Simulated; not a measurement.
# Ti2NO2 MXene monolayer in a perpendicular field

Wanted: the out-of-plane response of the Ti2NO2 MXene monolayer. A positive field points along +c.

Calculated with an electronic-structure code; plane-wave DFT, PBE-D4, built-in PAW, in the first sound run; inputs show where later runs differ.

Most raw output is cut from this account.

## Step 1: The structure

The cell holds 5 atoms: 2 O, 2 Ti and 1 N. Its edges and angles: a = 3.029 Å, b = 3.029 Å, c = 40.416 Å, α = 90.0°, β = 90.0°, γ = 120.0°. Vacuum lies along c.

## Step 2: Relaxing the slab

The starting cell is a guess, so the in-plane lattice and the atoms are relaxed first, with the slab cut off from its images along the normal.

File input.yaml:

```yaml
crystal:
  lattice:
    - [3.02874, 0.0, 0.0]
    - [-1.51437, 2.6229657815, 0.0]
    - [0.0, 0.0, 40.4158413354]
  atoms:
    - { symbol: O, position: [0.3333333333, 0.6666666667, 0.4416585035] }
    - { symbol: Ti, position: [0.6666666667, 0.3333333333, 0.4704308986], spin: 1.0 }
    - { symbol: "N", position: [0.0, 0.0, 0.5] }
    - { symbol: Ti, position: [0.3333333333, 0.6666666667, 0.5295691014], spin: 1.0 }
    - { symbol: O, position: [0.6666666667, 0.3333333333, 0.5583414965] }
  periodic: [true, true, false]
magnetization:
  spin_polarized: true
kpoints:
  mp_grid: { grid: [12, 12, 1] }
hamiltonian:
  xc: pbe
  dispersion: d4
scf:
  occupations: { method: fermi_dirac, width: 0.05 }
  convergence: { dr2_threshold: 1.0e-09 }
relax:
  f_tol: 0.004
  max_steps: 90
  cell: {}
output:
  write_potential: true
  write_density: true
  volumetric_format: npy
```

Run with:

```bash
> dft run input.yaml --threads 4 --pin off --max-ram 6144MiB --backend cpu --events-out ev --progress --plain --runs-dir out
```

It took 55 s on 4 threads of Intel Xeon Platinum 8488C (Sapphire Rapids), shared host; peak memory 0.93 GiB; 3.5 min of CPU time.

Step by step:

```
step  energy less that of the first step (eV)  largest force component (eV/Å)  volume (Å³)
   1                                   0.0000                          3.7812       321.07
   2                                  -0.8402                          0.7685       316.68
   3                                  -0.8812                          0.3524       309.00
   4                                  -0.8855                          0.0369       311.87
   5                                  -0.8860                          0.0400       311.53
   6                                  -0.8862                          0.0007       311.44
  7*                                  -0.8811                          0.0006       311.44
   8                                  -0.8813                          0.0014       311.18
  9*                                  -0.8811                          0.0014       311.18
```

Relaxation steps marked * repeat the geometry before them on a plane-wave basis chosen anew for their cell, so energy and pressure can jump there.

The run keeps the 12 symmetry operations that it works with, so distortions that break them were not tested.

```
cell as run  before  after  change
      a (Å)   3.029  2.982  -1.6 %
      b (Å)   3.029  2.982  -1.6 %
```

The atoms that moved most (Å, along periodic axes as changes of fractional coordinates times the final cell, across vacuum about the mean position):

```
atom     dx     dy      dz  length
  O1  0.000  0.000   0.155   0.155
  O5  0.000  0.000  -0.155   0.155
 Ti4  0.000  0.000   0.065   0.065
 Ti2  0.000  0.000  -0.065   0.065
```

Final coordinates:

```xyz
5
Lattice="2.9817 0.0000 0.0000 -1.4909 2.5823 0.0000 0.0000 0.0000 40.4158" Properties=species:S:1:pos:R:3
O     0.0000    1.7215   18.0052
Ti    1.4909    0.8608   18.9482
N     0.0000    0.0000   20.2079
Ti    0.0000    1.7215   21.4677
O     1.4909    0.8608   22.4106
```

Numbers from this step:

```
energy at zero smearing : -6526.1949 eV
```

The lattice constant a goes from 3.029 to 2.982 Å.

## Step 3: Atoms held, field 0

A sawtooth potential applies the field, turning back in the middle of the vacuum. With the dipole correction the typed value is the field outside the slab. The induced dipole is small, so the SCF threshold is tight.

The cell differs from the one that the last finished run ended in (c 40.416 → 22.405 Å).

File input.yaml:

```yaml
crystal:
  lattice:
    - [2.9817264291, 0.0, 0.0]
    - [-1.4908632146, 2.5822508348, 0.0]
    - [0.0, 0.0, 22.4053476765]
  atoms:
    - { symbol: O, position: [0.3333333333, 0.6666666667, 0.4016898166] }
    - { symbol: Ti, position: [0.6666666667, 0.3333333333, 0.4437750819] }
    - { symbol: "N", position: [0.0, 0.0, 0.5] }
    - { symbol: Ti, position: [0.3333333333, 0.6666666667, 0.5562249181] }
    - { symbol: O, position: [0.6666666667, 0.3333333333, 0.5983101834] }
kpoints:
  mp_grid: { grid: [18, 18, 1] }
  band_path:
    path: [[0, 0, 0], [0.5, 0, 0], [0.33333333, 0.33333333, 0], [0, 0, 0]]
    npoints: 16
hamiltonian:
  xc: pbe
  dispersion: d4
scf:
  occupations: { method: fermi_dirac, width: 0.02585 }
  convergence: { dr2_threshold: 1.0e-10 }
efield:
  axis: 3
  dipole_correction: true
  ramp_position: 0.97
  ramp_width: 0.06
  amplitude: 0
output:
  dos: { projected: true, e_range: [-6, 5] }
  bader: true
  write_potential: true
  write_density: true
  volumetric_format: npy
  elf: true
```

Elapsed: 14 s, on 4 threads; peak memory 0.59 GiB.

Numbers from this step:

- energy at zero smearing: -6526.1930 eV
- work function, upper face: 5.745 eV
- dipole along the normal: 2.37e-6 e·Å

Running mean over a fixed 2.5 Å (it still follows the layers) of the planar mean; the ramp of the sawtooth is left out. The electron's electrostatic potential energy less the Fermi level by z:

```
z (Å)  electron's electrostatic potential energy less the Fermi level (eV)
    3                                                                 5.75
    4                                                                 5.75
    5                                                                 5.74
    6                                                                 5.74
    7                                                                 5.54
    8                                                                 1.48
    9                                                                -5.87
   10                                                                -10.6
   11                                                                -10.3
   12                                                                -10.8
   13                                                                -8.26
   14                                                                -1.47
   15                                                                 4.71
   16                                                                 5.72
   17                                                                 5.74
   18                                                                 5.75
   19                                                                 5.75
```

The density of states has structure finer than the step of the table below, so its rows give means over 0.2 eV, whole bins alone (the curve runs from -6 to 1.64 eV). Peaks (eV: height): -5.75: 21.5, -5.70: 14.7, -5.26: 17.0, -5.15: 10.5, -4.54: 10.8, -3.33: 20.5, 1.06: 18.0.

Density of states against energy, zero at the Fermi level; means over each step:

```
energy (eV)  density of states (states/eV a cell)
       -5.8                                  6.93
       -5.6                                  5.05
       -5.4                                  4.75
       -5.2                                  7.97
       -5.0                                  4.01
       -4.8                                  2.46
       -4.6                                  6.27
       -4.4                                  4.53
       -4.2                                  3.25
       -4.0                                  6.22
       -3.8                                  3.38
       -3.6                                  3.85
       -3.4                                  6.08
       -3.2                                  1.76
       -3.0                                  1.27
       -2.8                                  1.25
       -2.6                                  1.74
       -2.4                                 0.567
       -2.2                               0.00643
       -2.0                                     0
       -1.8                                     0
       -1.6                                     0
       -1.4                                     0
       -1.2                                     0
       -1.0                                     0
       -0.8                                     0
       -0.6                                     0
       -0.4                                 0.836
       -0.2                                  2.31
        0.0                                  3.91
        0.2                                  2.27
        0.4                                  1.32
        0.6                                  1.26
        0.8                                  1.78
        1.0                                  6.95
        1.2                                  6.64
        1.4                                  5.01
```

Projected DOS per atom over height of the atomic layer and energy from the Fermi level. Layers: O Ti N Ti O from below.

Ten even steps from '_' (0.00 states/eV) to '@' (3.34 states/eV), each cell a mean:
```
__**__**__
__@@__@@__
__::__::__
__..__..__
__--__--__
__::__::__
__________
__________
__________
__________
__________
__________
..__..__..
____..____
--__==__--
--__--__--
==..::..==
**..__..**
--..__..--
==::--::==
--::::::--
==::--::==
```
Columns: height of the atomic layer (Å) from 9 to 13.4 (not evenly spaced); rows upwards: energy from the Fermi level (eV) from -5.96 to 1.6.

The electronic bands at the labelled points (eV, zero at the Fermi level):

```
  point  band 17  band 18  band 19  band 20  band 21  band 22  band 23  band 24
      Γ    -4.97    -2.79    -2.28    -2.28     0.02     0.02     0.79     0.98
halfway    -4.76    -4.08    -3.35    -2.85    -0.17     0.89     1.12     1.60
      M    -4.50    -4.48    -3.47    -3.35    -0.40     1.04     1.61     1.85
halfway    -4.51    -4.30    -3.94    -3.38     0.12     1.06     1.33     1.79
      K    -4.42    -4.42    -3.80    -3.80     0.58     0.99     0.99     1.80
halfway    -4.54    -3.96    -3.90    -2.97     0.06     0.89     1.38     1.41
      Γ    -4.97    -2.79    -2.28    -2.28     0.02     0.02     0.79     0.98
```

ELF in the ca plane at fractional y = 0.333, with atoms of Ti and O within 0.2 Å of it. It is the smooth field of the valence electrons, not physical close to the nuclei.

Ten even steps from '0' (0.00) to '9' (0.82), each cell a mean:
```
00000000000000001212552243114799741000000000
00000000000000000016556211138879963100000000
00000000000000000027226211148749973100000000
00000000000000000016665112137989963000000000
00000000000000012322442353113688631000000000
00000000000000025774113685111133200000000000
00000000000000136886314885222000000000000000
00000000000000025663112675111244210000000000
```
Columns run along c (16.0 Å, from fractional 0.11 to 0.83 of the cell), rows up along a (3.0 Å). Atoms in or near the plane, at fractional coordinates: Ti at (0.44, 0.67), O at (0.60, 0.67).

Valence density in the ca plane at fractional y = 0.333, with atoms of Ti and O within 0.2 Å of it. It is the smooth field of the valence electrons, not physical close to the nuclei.

Values in units of 1e0 e/Å³, 5 rows by 16 columns, each cell a mean:
```
0.0 0.0 0.0 0.0 0.0 0.0 0.3 2.9 0.7 0.2 1.1 1.3 0.0 0.0 0.0 0.0
0.0 0.0 0.0 0.0 0.0 0.0 0.5 7.8 1.8 0.2 2.7 3.8 0.1 0.0 0.0 0.0
0.0 0.0 0.0 0.0 0.0 0.0 0.3 2.9 0.7 0.2 1.1 1.3 0.0 0.0 0.0 0.0
0.0 0.0 0.0 0.0 0.0 0.0 0.4 0.3 0.4 0.5 0.4 0.1 0.0 0.0 0.0 0.0
0.0 0.0 0.0 0.0 0.0 0.0 0.4 0.3 0.4 0.5 0.4 0.1 0.0 0.0 0.0 0.0
```
Columns run along c (16.0 Å, from fractional 0.11 to 0.83 of the cell), rows up along a (3.0 Å). Atoms in or near the plane, at fractional coordinates: Ti at (0.44, 0.67), O at (0.60, 0.67).

Electrostatic potential energy in the ca plane at fractional y = 0.333, with atoms of Ti and O within 0.2 Å of it. With pseudopotentials it is smooth inside the atoms' cores, unlike the true potential.

Ten even steps from '0' (-38 eV) to '9' (6 eV), each cell a mean:
```
99999999999999999999863225788777668999999999
99999999999999999999740002688885003999999999
99999999999999999999730001688883002899999999
99999999999999999999841003688886114999999999
99999999999999999999874336788777678999999999
99999999999999999999987778887656789999999999
99999999999999999999988888877545789999999999
99999999999999999999887677887656789999999999
```
Columns run along c (16.0 Å, from fractional 0.07 to 0.78 of the cell; values clipped at the 3rd and 97th percentile), rows up along a (3.0 Å). Atoms in or near the plane, at fractional coordinates: Ti at (0.44, 0.67), O at (0.60, 0.67).

The work function of the upper face is 5.75 eV.

## Step 4: Single point, field 0.05 V/Å

Edit input.yaml of step 3 so:

```diff
@@ -27,6 +27,4 @@
   ramp_width: 0.06
-  amplitude: 0
+  amplitude: 0.05
 output:
-  dos: { projected: true, e_range: [-6, 5] }
-  bader: true
   write_potential: true
@@ -34,2 +32 @@
   volumetric_format: npy
-  elf: true
```

Elapsed: 6.4 s, on 4 threads; peak memory 0.57 GiB; 24 s of CPU time.

The dipole is 0.0116 e·Å.

## Step 5: Single point, field -0.05 V/Å

Edit input.yaml of step 4 so:

```diff
@@ -27,3 +27,3 @@
   ramp_width: 0.06
-  amplitude: 0.05
+  amplitude: -0.05
 output:
```

It took 6.6 s on 4 threads; peak memory 0.57 GiB.

The dipole is -0.0116 e·Å.

## Step 6: Single point, field 0.1 V/Å

Edit input.yaml of step 5 so:

```diff
@@ -27,3 +27,3 @@
   ramp_width: 0.06
-  amplitude: -0.05
+  amplitude: 0.1
 output:
```

Elapsed: 6.7 s, on 4 threads; peak memory 0.56 GiB; 26 s of CPU time.

The dipole is 0.0232 e·Å.

## Step 7: Single point, field 0.2 V/Å

Edit input.yaml of step 6 so:

```diff
@@ -27,3 +27,3 @@
   ramp_width: 0.06
-  amplitude: 0.1
+  amplitude: 0.2
 output:
```

Wall time 6.7 s (4 threads); peak memory 0.56 GiB; 25 s of CPU time.

The dipole is 0.0464 e·Å.

## Step 8: Single point, field 0.3 V/Å

Edit input.yaml of step 7 so:

```diff
@@ -27,4 +27,6 @@
   ramp_width: 0.06
-  amplitude: 0.2
+  amplitude: 0.3
 output:
+  dos: { projected: true, e_range: [-6, 5] }
+  bader: true
   write_potential: true
@@ -32 +34,2 @@
   volumetric_format: npy
+  elf: true
```

Run time: 15 s. Hardware: 4 threads; peak memory 0.57 GiB; 59 s of CPU time.

The dipole is 0.0696 e·Å.

## Step 9: Response, atoms held

This step: plane-wave DFT, PBE-D4, built-in PAW; response to a field along the normal, atoms held.

The dipoles give the slope, and the difference of two potentials shows where the field is screened.

This step gave:

```yaml
equivalent_conductor_thickness_p_eps_0ae: 5.453 Å
distance_between_the_outer_atoms: 4.405 Å
```

Dipole of the cell against applied field:

```
applied field (V/Å)  dipole of the cell (e·Å)
             -0.050                   -0.0116
              0.000                    2.4e-6
              0.050                    0.0116
              0.100                    0.0232
              0.200                    0.0464
              0.300                    0.0696
```

[end of part 1 of 2]

[Logs are printed without paths, hosts, clocks, repeated set-up lines and the standing remarks that a program may print on its own settings, such as how far it seeks lower states.]

[Hosts, paths, dates, database ids (printed as entryN), source tags and the programs' standing remarks are cut or masked in the printed files.]

[Maps of the electrostatic potential energy from the program leave out the sawtooth potential of an applied field or a dipole correction, so their vacuum need not be flat; planar profiles and work functions include it.]
